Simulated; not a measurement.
# Minibands of AlN/GaN superlattices, part 3 of 5

How do the layer thicknesses change the gap of AlN/GaN? The crystals are AlN zinc blende(001) and GaN zinc blende(001), on a common net of side 3.111 Å (+0.0 % and -3.3 % against typed lattice constants near PBE's). Layer spacings come from each crystal relaxed along the normal on that net, and the joins take bond lengths estimated from both crystals. The stacks are then relaxed. The first steps treat the bulk crystals alone. LDA has lattice constants of its own, so the true strain differs.

LDA DFT, plane waves, PAW files (the session's first sound run).

So far, gap on path (eV): step 3 (band edges, strain -0.0001, crystal AlN zinc blende(001)) 3.09; step 5 (band edges, strain -0.0331, crystal GaN zinc blende(001)) 1.99.

## (7) Band edges of the superlattice, atomic layers of each crystal 2×6, k-mesh 8×8×4

The band edges of this cell are searched, off the mesh as well. The next step's energy window follows from its gap.

The input, input.yaml:

```yaml
crystal:
  lattice:
    - [3.111, 0.0, 0.0]
    - [0.0, 3.111, 0.0]
    - [0.0, 0.0, 8.9122482067]
  atoms:
    - { symbol: "N", position: [0.5, 0.0, 0.0033358069] }
    - { symbol: Al, position: [0.5, 0.5, 0.1217315594] }
    - { symbol: "N", position: [0.0, 0.5, 0.2401644265] }
    - { symbol: Ga, position: [0.0, 0.0, 0.3680956887] }
    - { symbol: "N", position: [0.5, 0.0, 0.4950727702] }
    - { symbol: Ga, position: [0.5, 0.5, 0.621762575] }
    - { symbol: "N", position: [0.0, 0.5, 0.7484593227] }
    - { symbol: Ga, position: [0.0, 0.0, 0.8754248897] }
kpoints:
  mp_grid: { grid: [8, 8, 4] }
  band_path: { path: [VBM, CBM], npoints: 24 }
scf:
  occupations: { method: fixed }
  max_iter: 120
hamiltonian:
  xc: lda
output:
  eigenvalues: true
  write_potential: true
  write_density: true
  volumetric_format: npy
  elf: true
```

Run with:

```console
dft run input.yaml --threads 4 --pin off --max-ram 10240MiB --backend cpu --events-out ev --progress --plain --runs-dir out
```

Numbers of over 12 decimals in the logs are rounded to 6 here.

Log:

```text
[...]
Crystal: 8 atoms, lattice volume = 86.256 Å³
Basis set: ecut = 420 eV, 1701 PW (Γ)
Bands: 39, of which v1, the nominal top of the filled ones, is band 31 counted from 1 (30 counted from 0)
Symmetry: 4 space group operations
[...]
k-points: 75 of 256 (time reversal used)
[...]
SCF iter   1: F=—  HF=-13136.082919 eV  |F-HF|=—  |Δ(HF+E_count)|=         —  Δρ=1.20e-2  dr2=1.24e-1  ethr=1.77e-3  ⟨swp⟩=4.7  Hψ=9888  notcnv=0  defer=398
[...]
SCF iter   7: F=-13136.045209 eV  HF=-13136.045210 eV  |F-HF|=1.03e-7  |Δ(HF+E_count)|=   1.67e-8  Δρ=8.21e-6  dr2=4.36e-8  ethr=1.61e-10  ⟨swp⟩=9.7  Hψ=11249  notcnv=0
SCF 1 converged in 7 iterations: F = -13136.045209 eV  dr2 = 4.36e-8
[...]
SCF converged after 7 iterations
Free energy (F): -13136.045209 eV
[...]
Internal energy: -13136.045209 eV  (E = F + TS)
E sigma→0 (E₀):  -13136.045209 eV
Fermi energy:    9.271932 eV
[...]
--- Band table (eV; the first three rows and the last of 75) ---
  k-point 0: bands = [... 27 lower, 7.9639, 9.1022, 9.2719, 9.2719, 11.7413, 12.6398, 14.2209, 14.2627, ... 4 higher]
  k-point 1: bands = [... 27 lower, 8.3074, 8.6971, 9.1645, 9.1646, 12.1523, 12.8113, 13.8512, 13.9716, ... 4 higher]
  k-point 2: bands = [... 27 lower, 8.6080, 8.6082, 8.9810, 8.9811, 12.7213, 13.2604, 13.3579, 13.3653, ... 4 higher]
  k-point 74: bands = [... 27 lower, 6.0895, 6.1612, 6.1620, 6.1989, 13.5122, 13.5136, 13.8957, 13.8961, ... 4 higher]
```

Wall time 10 s (4 threads of Intel Xeon Platinum 8488C (Sapphire Rapids), shared host); peak memory 0.58 GiB; 39 s of CPU time.

Numbers from this step:

| Item | Value |
| --- | --- |
| gap on the k-mesh | 2.469 eV |
| gap on path | 2.469 eV, by band count; negative where bands overlap |

Levels at VBM (eV): -6.22, -3.78, -3.09, -2.63, -2.63, -1.63, -1.63, -1.31, -1.31, -0.17, 0.00, 0.00, 2.47, 3.37, 4.95, 4.99, 7.16, 7.81.

Electrostatic potential energy in the ca plane at fractional y = 0.500, with atoms of Al and N and Ga within 0.2 Å of it. With pseudopotentials it is smooth inside the atoms' cores, unlike the true potential.

Ten even steps from '_' (-41 eV) to '@' (14 eV), each cell a mean:
```
@@@@@@@@##..__--%%@@@@@@@@@@@@@@%%++____++@@@@@@@@
@@%%########**%%@@@@@@@@@@%%##**####**##@@@@@@@@@@
%%********##@@@@@@@@@@@@@@##++++++**%%@@@@@@@@@@@@
%%**##%%##**%%@@@@@@@@@@@@**++++++++##@@@@@@@@@@@@
%%**##%%****%%@@@@@@@@@@@@**++++++++##@@@@@@@@@@@@
%%##******%%%%@@@@@@@@@@@@%%**++++##%%@@@@@@@@@@@@
@@@@%%%%##==::**@@@@@@@@@@@@%%%%%%**----##@@@@@@@@
@@@@@@@@**____::%%@@@@@@@@@@@@@@%%--____==@@@@@@@@
```
Columns run along c (8.9 Å; values clipped at the 3rd and 97th percentile), rows up along a (3.1 Å). Atoms in or near the plane, at fractional coordinates: Al at (0.12, 0.50), N at (0.24, 0.00), Ga at (0.62, 0.50), N at (0.75, 0.00).

Valence density in the ca plane at fractional y = 0.500, with atoms of Al and N and Ga within 0.2 Å of it. It is the smooth field of the valence electrons, not physical close to the nuclei.

Ten steps, logarithmic in the rise over the least value, from '0' (0 e/Å³) to '9' (35 e/Å³), each cell a mean:
```
0001344420000000234431000
0001233210000011223310000
0000111000000136521100000
0000000000000269941000000
0000010000000158731000000
0000122100000023322110000
0001244310000001234421000
0001355421000000245532000
```
Columns run along c (8.9 Å), rows up along a (3.1 Å). Atoms in or near the plane, at fractional coordinates: Al at (0.12, 0.50), N at (0.24, 0.00), Ga at (0.62, 0.50), N at (0.75, 0.00).

ELF in the ca plane at fractional y = 0.500, with atoms of Al and N and Ga within 0.2 Å of it. It is the smooth field of the valence electrons, not physical close to the nuclei.

Ten even steps from '0' (0.02) to '9' (0.88), each cell a mean:
```
0138975774100013786587300
0126999852000122379874100
1000587420001210124531000
1000012100001201012100001
1000144200001210012210000
1003898631001121247752000
0138998873000112588885200
0148941685100013783287310
```
Columns run along c (8.9 Å), rows up along a (3.1 Å). Atoms in or near the plane, at fractional coordinates: Al at (0.12, 0.50), N at (0.24, 0.00), Ga at (0.62, 0.50), N at (0.75, 0.00).

The searched edges give 2.47 eV, as on the mesh.

## (8) Minibands and complex bands along the stacking, atomic layers of each crystal 2×6, k-mesh 8×8×4

This step: LDA DFT, plane waves, PAW files; complex bands by layer matching along the plane's normal.

The whole cell is now the period, so open channels are minibands and Im kz is the decay through the stack.

Edit input.yaml of step 7 so:

```diff
@@ -16,3 +16,2 @@
   mp_grid: { grid: [8, 8, 4] }
-  band_path: { path: [VBM, CBM], npoints: 24 }
 scf:
@@ -24,5 +23,6 @@
   eigenvalues: true
-  write_potential: true
-  write_density: true
-  volumetric_format: npy
-  elf: true
+  transmission:
+    leads: [[0, 0]]
+    kpoints: [[0.0, 0.0], [0.5, 0.0]]
+    e_range: [-1.5, 3.97]
+    de: 0.08
```

Log:

```text
[...]
Crystal: 8 atoms, lattice volume = 86.256 Å³
Basis set: ecut = 420 eV, 1701 PW (Γ)
Bands: 39, of which v1, the nominal top of the filled ones, is band 31 counted from 1 (30 counted from 0)
Symmetry: 4 space group operations
[...]
k-points: 75 of 256 (time reversal used)
[...]
SCF iter   1: F=—  HF=-13136.082919 eV  |F-HF|=—  |Δ(HF+E_count)|=         —  Δρ=1.20e-2  dr2=1.24e-1  ethr=1.77e-3  ⟨swp⟩=4.7  Hψ=9888  notcnv=0  defer=398
[...]
SCF iter   7: F=-13136.045209 eV  HF=-13136.045210 eV  |F-HF|=1.03e-7  |Δ(HF+E_count)|=   1.67e-8  Δρ=8.21e-6  dr2=4.36e-8  ethr=1.61e-10  ⟨swp⟩=9.7  Hψ=11249  notcnv=0
SCF 1 converged in 7 iterations: F = -13136.045209 eV  dr2 = 4.36e-8
[...]
transmission: 12 of 24 steps passed
transmission: 24 of 24 steps passed
SCF converged after 7 iterations
Free energy (F): -13136.045209 eV
[...]
Internal energy: -13136.045209 eV  (E = F + TS)
E sigma→0 (E₀):  -13136.045209 eV
Fermi energy:    9.271932 eV
[...]
--- Band table (eV; the first three rows and the last of 75) ---
  k-point 0: bands = [... 27 lower, 7.9639, 9.1022, 9.2719, 9.2719, 11.7413, 12.6398, 14.2209, 14.2627, ... 4 higher]
  k-point 1: bands = [... 27 lower, 8.3074, 8.6971, 9.1645, 9.1646, 12.1523, 12.8113, 13.8512, 13.9716, ... 4 higher]
  k-point 2: bands = [... 27 lower, 8.6080, 8.6082, 8.9810, 8.9811, 12.7213, 13.2604, 13.3579, 13.3653, ... 4 higher]
  k-point 74: bands = [... 27 lower, 6.0895, 6.1612, 6.1620, 6.1989, 13.5122, 13.5136, 13.8957, 13.8961, ... 4 higher]
--- Transmission ---
  basis      : 89 plane waves across, 12 finite elements along
  points     : 2, as listed
  energies   : 69 from -1.500000 to 3.940000 eV about the Fermi level, 0.080000 eV apart; the leads are filled to 1.234694 eV, and channels, transmission and decay are at 1.220000 eV
  crystal 0  : N4Ga3Al1, at the sites [0, 0], period 8.9122 Å: whole cells are its period
    offset         : up to 0.0000 Å between an atom of the period and one for which it stands
    channels       : 0.000000e0 a spin
    conductance    : none, the energies end too early or step too widely for 300 K: set another output.transmission.e_range or a lower de, or, where they end at an eighth of basis.ecutwfc, a higher one
    slowest decay  : 0.2015 /Å at (0.0000, 0.0000)
```

Elapsed: 5.9 s, on 4 threads; peak memory 0.53 GiB; 21 s of CPU time.

This step gave:

| Item | Value |
| --- | --- |
| decay constant at the filling level, zone centre | 0.2015 Å⁻¹ |
| decay constant at the filling level, slowest listed point | 0.2015 Å⁻¹ |

Lower lead, k parallel (0, 0); values up to 1.5 1/Å, a degenerate pair printed once or twice; energies at which all values exceed this have no row. Im kz of the slowest decaying states against energy, zero at the highest filled level on the SCF mesh:

| energy (eV) | decay 1 (Å⁻¹) | decay 2 (Å⁻¹) | decay 3 (Å⁻¹) | decay 4 (Å⁻¹) |
| --- | --- | --- | --- | --- |
| -1.5000 | 0.0576 | 0.0579 | 0.0579 | 0.934 |
| -1.2600 | 0.0405 | 0.906 | - | - |
| -1.0200 | 0.877 | - | - | - |
| -0.7800 | 0.849 | - | - | - |
| -0.4600 | 0.0807 | 0.0807 | 0.812 | - |
| -0.2200 | 0.784 | - | - | - |
| 0.0200 | 0.0780 | 0.0782 | 0.107 | 0.756 |
| 0.2600 | 0.151 | 0.257 | 0.257 | 0.727 |
| 0.5000 | 0.177 | 0.344 | 0.344 | 0.698 |
| 0.7400 | 0.193 | 0.407 | 0.407 | 0.667 |
| 0.9800 | 0.200 | 0.457 | 0.457 | 0.636 |
| 1.2200 | 0.201 | 0.497 | 0.498 | 0.604 |
| 1.4600 | 0.196 | 0.532 | 0.532 | 0.570 |
| 1.7800 | 0.177 | 0.521 | 0.570 | 0.570 |
| 2.0200 | 0.152 | 0.481 | 0.594 | 0.594 |
| 2.2600 | 0.110 | 0.437 | 0.615 | 0.615 |
| 2.5000 | 0.388 | 0.634 | 0.634 | 1.29 |
| 2.7400 | 0.332 | 0.650 | 0.650 | 1.25 |
| 2.9800 | 0.262 | 0.664 | 0.664 | 1.22 |
| 3.2200 | 0.162 | 0.676 | 0.676 | 1.18 |
| 3.4600 | 0.0172 | 0.686 | 0.686 | 1.14 |
| 3.7800 | 0.0672 | 0.698 | 0.698 | 1.09 |

Lower lead, k parallel (0, 0). Re kz of states that move upwards against energy, zero at the highest filled level on the SCF mesh:

| energy (eV) | channel 1 (Å⁻¹) | channel 2 (Å⁻¹) | channel 3 (Å⁻¹) |
| --- | --- | --- | --- |
| -1.50 | - | - | - |
| -1.34 | - | - | - |
| -1.18 | 0.0881 | 0.0882 | - |
| -1.02 | -0.285 | 0.154 | 0.154 |
| -0.94 | -0.265 | 0.187 | 0.187 |
| -0.78 | -0.226 | 0.258 | 0.258 |
| -0.62 | -0.187 | - | - |
| -0.46 | -0.145 | - | - |
| -0.30 | -0.0933 | - | - |
| -0.14 | -0.202 | -0.202 | - |
| -0.06 | -0.127 | -0.127 | - |
| 0.02 | - | - | - |
| 0.10 | - | - | - |
| 0.26 | - | - | - |
| 0.42 | - | - | - |
| 0.58 | - | - | - |
| 0.74 | - | - | - |
| 0.82 | - | - | - |
| 0.98 | - | - | - |
| 1.14 | - | - | - |
| 1.30 | - | - | - |
| 1.46 | - | - | - |
| 1.62 | - | - | - |
| 1.70 | - | - | - |
| 1.86 | - | - | - |
| 2.02 | - | - | - |
| 2.18 | - | - | - |
| 2.34 | - | - | - |
| 2.50 | 0.0443 | - | - |
| 2.58 | 0.0856 | - | - |
| 2.74 | 0.139 | - | - |
| 2.90 | 0.181 | - | - |
| 3.06 | 0.221 | - | - |
| 3.22 | 0.260 | - | - |
| 3.38 | 0.0472 | 0.307 | - |
| 3.46 | 0.129 | - | - |
| 3.62 | 0.214 | - | - |
| 3.78 | 0.275 | - | - |
| 3.94 | 0.328 | - | - |

Lower lead, k parallel (0.5, 0); values up to 1.5 1/Å, a degenerate pair printed once or twice; energies at which all values exceed this have no row. Table of Im kz of the slowest decaying states by energy, zero at the highest filled level on the SCF mesh:

| energy (eV) | decay 1 (Å⁻¹) | decay 2 (Å⁻¹) | decay 3 (Å⁻¹) | decay 4 (Å⁻¹) |
| --- | --- | --- | --- | --- |
| -1.50 | 0.804 | 0.911 | - | - |
| -1.26 | 0.611 | 0.684 | - | - |
| -1.10 | 0.558 | 0.697 | - | - |
| -0.86 | 0.0875 | 0.155 | 0.203 | 0.584 |
| -0.62 | 0.171 | 0.220 | 0.527 | 0.799 |
| -0.38 | 0.221 | 0.266 | 0.674 | 0.908 |
| -0.22 | 0.246 | 0.290 | 0.730 | 0.951 |
| 0.02 | 0.278 | 0.322 | 0.788 | 0.995 |
| 0.26 | 0.303 | 0.348 | 0.828 | 1.03 |
| 0.42 | 0.317 | 0.363 | 0.848 | 1.04 |
| 0.66 | 0.335 | 0.383 | 0.872 | 1.06 |
| 0.90 | 0.350 | 0.399 | 0.89 | 1.07 |
| 1.14 | 0.362 | 0.413 | 0.903 | 1.08 |
| 1.30 | 0.368 | 0.421 | 0.910 | 1.08 |
| 1.54 | 0.375 | 0.430 | 0.918 | 1.09 |
| 1.78 | 0.380 | 0.438 | 0.924 | 1.09 |
| 2.02 | 0.383 | 0.443 | 0.927 | 1.09 |
| 2.18 | 0.383 | 0.445 | 0.928 | 1.09 |
| 2.42 | 0.381 | 0.447 | 0.929 | 1.06 |
| 2.66 | 0.377 | 0.446 | 0.927 | 1.03 |
| 2.82 | 0.373 | 0.444 | 0.926 | 1.01 |
| 3.06 | 0.365 | 0.440 | 0.922 | 0.976 |
| 3.30 | 0.353 | 0.433 | 0.918 | 0.945 |
| 3.54 | 0.338 | 0.423 | 0.912 | 0.914 |
| 3.70 | 0.326 | 0.414 | 0.893 | 0.908 |
| 3.94 | 0.304 | 0.399 | 0.861 | 0.900 |

At the listed wavevectors the last open channel is at -0.06 eV and the next at +2.50 eV on the grid. At +1.22 eV, the grid energy nearest the filling level (the middle of the gap on the SCF mesh), the slowest state at the listed wavevectors decays with κ = 0.202 Å⁻¹, its amplitude falling by e over 5.0 Å.

## (9) Relaxation, stack AlN 4 / GaN 8, atomic layers of each crystal 4×8

This step: LDA DFT, plane waves, PAW files.

System of this step: AlN (4) / GaN (8). The cell holds 12 atoms: 6 N, 2 Al and 4 Ga. Its edges and angles: a = 3.111 Å, b = 3.111 Å, c = 13.308 Å, α = 90.0°, β = 90.0°, γ = 90.0°. Regions: 0: AlN, 4 atoms (2 N and 2 Al); 1: GaN, 8 atoms (4 N and 4 Ga). The structure's axis is c.

The stack is relaxed at a fixed cell, since the spacings at the joins were only estimated. The total length stays as laid.

The input, input.yaml:

```yaml
crystal:
  lattice:
    - [3.111, 0.0, 0.0]
    - [0.0, 3.111, 0.0]
    - [0.0, 0.0, 13.3084345978]
  atoms:
    - { symbol: "N", position: [0.5, 0.0, 0.0] }
    - { symbol: Al, position: [0.5, 0.5, 0.08034014] }
    - { symbol: "N", position: [0.0, 0.5, 0.16068028] }
    - { symbol: Al, position: [0.0, 0.0, 0.24102042] }
    - { symbol: "N", position: [0.5, 0.0, 0.3229707489] }
    - { symbol: Ga, position: [0.5, 0.5, 0.4077960293] }
    - { symbol: "N", position: [0.0, 0.5, 0.4926213097] }
    - { symbol: Ga, position: [0.0, 0.0, 0.5774465901] }
    - { symbol: "N", position: [0.5, 0.0, 0.6622718705] }
    - { symbol: Ga, position: [0.5, 0.5, 0.747097151] }
    - { symbol: "N", position: [0.0, 0.5, 0.8319224314] }
    - { symbol: Ga, position: [0.0, 0.0, 0.9167477118] }
kpoints:
  mp_grid: { grid: [8, 8, 2] }
scf:
  occupations: { method: fixed }
  max_iter: 120
hamiltonian:
  xc: lda
output:
  eigenvalues: false
  forces: true
relax:
  f_tol: 0.02
  max_steps: 40
```

Log:

```text
[...]
Crystal: 12 atoms, lattice volume = 128.803 Å³
Basis set: ecut = 420 eV, 2565 PW (Γ)
Bands: 56, of which v1, the nominal top of the filled ones, is band 44 counted from 1 (43 counted from 0)
Symmetry: 4 space group operations
[...]
k-points: 50 of 128
[...]
SCF iter   1: F=—  HF=-18107.970310 eV  |F-HF|=—  |Δ(HF+E_count)|=         —  Δρ=1.16e-2  dr2=1.95e-1  ethr=1.77e-3  ⟨swp⟩=4.8  Hψ=9174  notcnv=0  defer=456
[...]
SCF iter   6: F=-18107.912302 eV  HF=-18107.912303 eV  |F-HF|=4.49e-7  |Δ(HF+E_count)|=   7.24e-6  Δρ=2.32e-5  dr2=7.22e-7  ethr=1.14e-8  ⟨swp⟩=2.9  Hψ=10113  notcnv=0
SCF 1 converged in 6 iterations: F = -18107.912302 eV  dr2 = 7.22e-7
[...]
relax step   1: F+E_penalty+E_count = -18107.91230247 eV  Δ(F+E_penalty+E_count) = +0.000e0 eV  max|allowed force component| = 5.649e-1 eV/Å  Δτ_max = 0.0000 Å  (6 SCF iters, dr2 threshold 1.00e-5 eV, accepted)
[...]
SCF iter   4: F=-18107.924953 eV  HF=-18107.924958 eV  |F-HF|=4.86e-6  |Δ(HF+E_count)|=   1.46e-5  Δρ=6.21e-5  dr2=7.49e-6  ethr=2.27e-8  ⟨swp⟩=4.0  Hψ=9157  notcnv=0
SCF 2 converged in 4 iterations: F = -18107.924953 eV  dr2 = 7.49e-6
relax step   2: F+E_penalty+E_count = -18107.92495319 eV  Δ(F+E_penalty+E_count) = -1.265e-2 eV  max|allowed force component| = 2.714e-1 eV/Å  Δτ_max = 0.0150 Å  (4 SCF iters, dr2 threshold 1.99e-5 eV, accepted)
SCF iter   1: F=—  HF=-18107.929006 eV  |F-HF|=—  |Δ(HF+E_count)|=         —  Δρ=1.11e-3  dr2=2.49e-3  ethr=2.35e-5  ⟨swp⟩=3.4  Hψ=5719  notcnv=0  defer=250
[...]
SCF iter   4: F=-18107.928320 eV  HF=-18107.928323 eV  |F-HF|=2.72e-6  |Δ(HF+E_count)|=   8.86e-6  Δρ=4.72e-5  dr2=4.25e-6  ethr=5.23e-9  ⟨swp⟩=4.8  Hψ=9463  notcnv=0
SCF 3 converged in 4 iterations: F = -18107.928320 eV  dr2 = 4.25e-6
relax step   3: F+E_penalty+E_count = -18107.92832047 eV  Δ(F+E_penalty+E_count) = -3.367e-3 eV  max|allowed force component| = 7.335e-3 eV/Å  Δτ_max = 0.0124 Å  (4 SCF iters, dr2 threshold 4.61e-6 eV, accepted)
[...]
SCF iter   4: F=-18107.928322 eV  HF=-18107.928322 eV  |F-HF|=5.17e-9  |Δ(HF+E_count)|=   1.46e-7  Δρ=2.56e-6  dr2=8.42e-9  ethr=1.14e-10  ⟨swp⟩=4.0  Hψ=9376  notcnv=0
SCF 4 converged in 4 iterations: F = -18107.928322 eV  dr2 = 8.42e-9
relax step   4: F+E_penalty+E_count = -18107.92832197 eV  Δ(F+E_penalty+E_count) = -1.499e-6 eV  max|allowed force component| = 7.038e-3 eV/Å  Δτ_max = 0.0000 Å  (4 SCF iters, accepted)
SCF converged after 4 iterations
Free energy (F): -18107.928322 eV
[...]
Internal energy: -18107.928322 eV  (E = F + TS)
E sigma→0 (E₀):  -18107.928322 eV
Fermi energy:    9.073399 eV
[...]
--- Forces (eV/Å), atoms counted from 1 ---
  atom   1  N      0.00000000     0.00000000     0.00503731
  atom   2  Al     0.00000000     0.00000000    -0.00160297
  atom   3  N      0.00000000     0.00000000     0.00064926
  atom   4  Al     0.00000000     0.00000000     0.00234717
  atom   5  N      0.00000000     0.00000000    -0.00484565
  atom   6  Ga     0.00000000     0.00000000    -0.00212833
  atom   7  N      0.00000000     0.00000000    -0.00216637
  atom   8  Ga     0.00000000     0.00000000     0.00702874
  atom   9  N      0.00000000     0.00000000    -0.00033767
  atom  10  Ga     0.00000000     0.00000000    -0.00704695
  atom  11  N      0.00000000     0.00000000     0.00155069
  atom  12  Ga     0.00000000     0.00000000     0.00140078
  max |Σ_I F_I| component: 1.14e-4 eV/Å
--- Relaxed structure (4 steps of the walk, 4 accepted, 0 SCFs on fresh bases) ---
  F+E_penalty+E_count = -18107.92832197 eV   max|allowed force component| = 7.038e-3 eV/Å
  atoms:
    - { symbol: N, position: [0.500000, 0.0, 0.00205542] }
    - { symbol: Al, position: [0.500000, 0.500000, 0.081505] }
    - { symbol: N, position: [0.0, 0.500000, 0.161736] }
    - { symbol: Al, position: [0.0, 0.0, 0.241970] }
    - { symbol: N, position: [0.500000, 0.0, 0.321426] }
    - { symbol: Ga, position: [0.500000, 0.500000, 0.407042] }
    - { symbol: N, position: [0.0, 0.500000, 0.492051] }
    - { symbol: Ga, position: [0.0, 0.0, 0.576870] }
    - { symbol: N, position: [0.500000, 0.0, 0.661748] }
    - { symbol: Ga, position: [0.500000, 0.500000, 0.746623] }
    - { symbol: N, position: [0.0, 0.500000, 0.831442] }
    - { symbol: Ga, position: [0.0, 0.0, 0.916447] }
[...]
```

Run time: 11 s. Hardware: 4 threads; peak memory 0.64 GiB.

Relaxation path:

| step | energy less that of the first step (eV) | largest force component (eV/Å) |
| --- | --- | --- |
| 1 | 0.0000 | 0.5649 |
| 2 | -0.0127 | 0.2714 |
| 3 | -0.0160 | 0.0073 |
| 4 | -0.0160 | 0.0070 |

The run keeps the 4 symmetry operations that it works with, so distortions that break them were not tested.

The atoms that moved most (Å):

| atom | dx | dy | dz | length |
| --- | --- | --- | --- | --- |
| N1 | 0.000 | 0.000 | 0.027 | 0.027 |
| N5 | 0.000 | 0.000 | -0.021 | 0.021 |
| Al2 | 0.000 | 0.000 | 0.016 | 0.016 |
| N3 | 0.000 | 0.000 | 0.014 | 0.014 |
| Al4 | 0.000 | 0.000 | 0.013 | 0.013 |
| Ga6 | 0.000 | 0.000 | -0.010 | 0.010 |
| Ga8 | 0.000 | 0.000 | -0.008 | 0.008 |
| N7 | 0.000 | 0.000 | -0.008 | 0.008 |

Final coordinates:

```cif
data_structure
_symmetry_space_group_name_H-M 'P 1'
_symmetry_Int_Tables_number 1
_cell_length_a 3.1110
_cell_length_b 3.1110
_cell_length_c 13.3084
_cell_angle_alpha 90.000
_cell_angle_beta 90.000
_cell_angle_gamma 90.000
_cell_volume 128.80
loop_
_atom_site_label
_atom_site_type_symbol
_atom_site_fract_x
_atom_site_fract_y
_atom_site_fract_z
_atom_site_occupancy
N1 N 0.50000 0.00000 0.00206 1
Al2 Al 0.50000 0.50000 0.08151 1
N3 N 0.00000 0.50000 0.16174 1
Al4 Al 0.00000 0.00000 0.24197 1
N5 N 0.50000 0.00000 0.32143 1
Ga6 Ga 0.50000 0.50000 0.40704 1
N7 N 0.00000 0.50000 0.49205 1
Ga8 Ga 0.00000 0.00000 0.57687 1
N9 N 0.50000 0.00000 0.66175 1
Ga10 Ga 0.50000 0.50000 0.74662 1
N11 N 0.00000 0.50000 0.83144 1
Ga12 Ga 0.00000 0.00000 0.91645 1
```

This step gave:

```
free energy  : -18107.9283 eV
Fermi energy : 9.073 eV
```

The largest force component on a free atom ends at 0.0070 eV/Å.

(Part 3 of 5 ends here.)

[Logs are printed without paths, hosts, clocks, repeated set-up lines and the standing remarks that a program may print on its own settings, such as how far it seeks lower states.]

[Hosts, paths, dates, database ids (printed as entryN), source tags and the programs' standing remarks are cut or masked in the printed files.]
